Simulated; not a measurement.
Entries from a set of simulations; values are calculated unless marked as measured.

### A hypothetical structure for ZnMo

It takes space group Fm-3m (No. 225, cubic). Conventional cell: a = 5.079 Å, b = 5.079 Å, c = 5.079 Å, α = 90.00°, β = 90.00°, γ = 90.00°. Nearest to Mo lie 6 Zn at 2.54 Å. Zn has 6 Mo at 2.54 Å nearest. Farther neighbours are not listed.

```xyz
2
Lattice="0.0000 2.5393 2.5393 2.5393 0.0000 2.5393 2.5393 2.5393 0.0000" Properties=species:S:1:pos:R:3 pbc="T T T"
Mo    2.5393    2.5393    2.5393
Zn    0.0000    0.0000    0.0000
```

```yaml
method: DFT, PBE, plane-wave PAW, files of the set soft_1, scalar-relativistic, no spin, cell and ions relaxed at zero pressure; PAW set soft_1 (and 1 further level or step)
program: unnamed code
settings_of_one_run: cutoff 420 eV, 10×10×10 k-mesh, Fermi-Dirac occupations, smearing width 0.05 eV, PAW set soft 1
cost: 2 runs, 4 s in all on 4 threads of AMD EPYC 7B13 (Zen 3), shared host (the runs of this entry)
notes: Bands cross the Fermi level, so it is a metal or semimetal at this level. The runs have no spin, and magnetism wasn’t tested.
space_group_relaxed: Fm-3m
conventional_cell: a = 5.079, b = 5.079, c = 5.079 Å; α = 90.0°, β = 90.0°, γ = 90.0°
volume_per_atom: 16.37 Å³ (guess 12.59)
```

ZnMo relaxes to Fm-3m with a = 5.079, b = 5.079 and c = 5.079 Å. The guessed volume was 23 % too small.

**A hypothetical structure for TaBr3**

Symmetry: Pm-3m, No. 221, cubic system. The conventional cell has a = 5.078 Å, b = 5.078 Å, c = 5.078 Å, α = 90.00°, β = 90.00°, γ = 90.00°. Nearest to Ta lie 6 Br at 2.54 Å. Nearest to Br lie 2 Ta at 2.54 Å. Farther neighbours and most contacts between anions are not listed.

```xyz
4
Lattice="5.0778 0.0000 0.0000 0.0000 5.0778 0.0000 0.0000 0.0000 5.0778" Properties=species:S:1:pos:R:3 pbc="T T T"
Ta    0.0000    0.0000    0.0000
Br    0.0000    0.0000    2.5389
Br    0.0000    2.5389    0.0000
Br    2.5389    0.0000    0.0000
```

```yaml
method: DFT, PBEsol, plane-wave PAW, files of the set soft_1, scalar-relativistic, no spin, cell and ions relaxed at zero pressure; PAW set soft_1 (and 1 further level or step)
program: unnamed code
settings_of_one_run: cutoff 420 eV, 5×5×5 k-mesh, Fermi-Dirac occupations, smearing width 0.05 eV, PAW set soft 1
cost: 2 runs, 4.8 s in all on 4 threads of AMD EPYC 7B13 (Zen 3), shared host (the runs of this entry)
notes: Bands cross the Fermi level, so it is a metal or semimetal at this level. Spin-orbit coupling is left out, which can matter for elements this heavy. The runs have no spin, and magnetism wasn’t tested.
space_group_relaxed: Pm-3m
conventional_cell: a = 5.078, b = 5.078, c = 5.078 Å; α = 90.0°, β = 90.0°, γ = 90.0°
volume_per_atom: 32.73 Å³ (guess 37.11)
```

TaBr3 relaxes to Pm-3m with a = 5.078, b = 5.078 and c = 5.078 Å. The guessed volume was 13 % too large.

[Logs are printed without paths, hosts, clocks, repeated set-up lines and the standing remarks that a program may print on its own settings, such as how far it seeks lower states.]

[Hosts, paths, dates, database ids (printed as entryN), source tags and the programs' standing remarks are cut or masked in the printed files.]
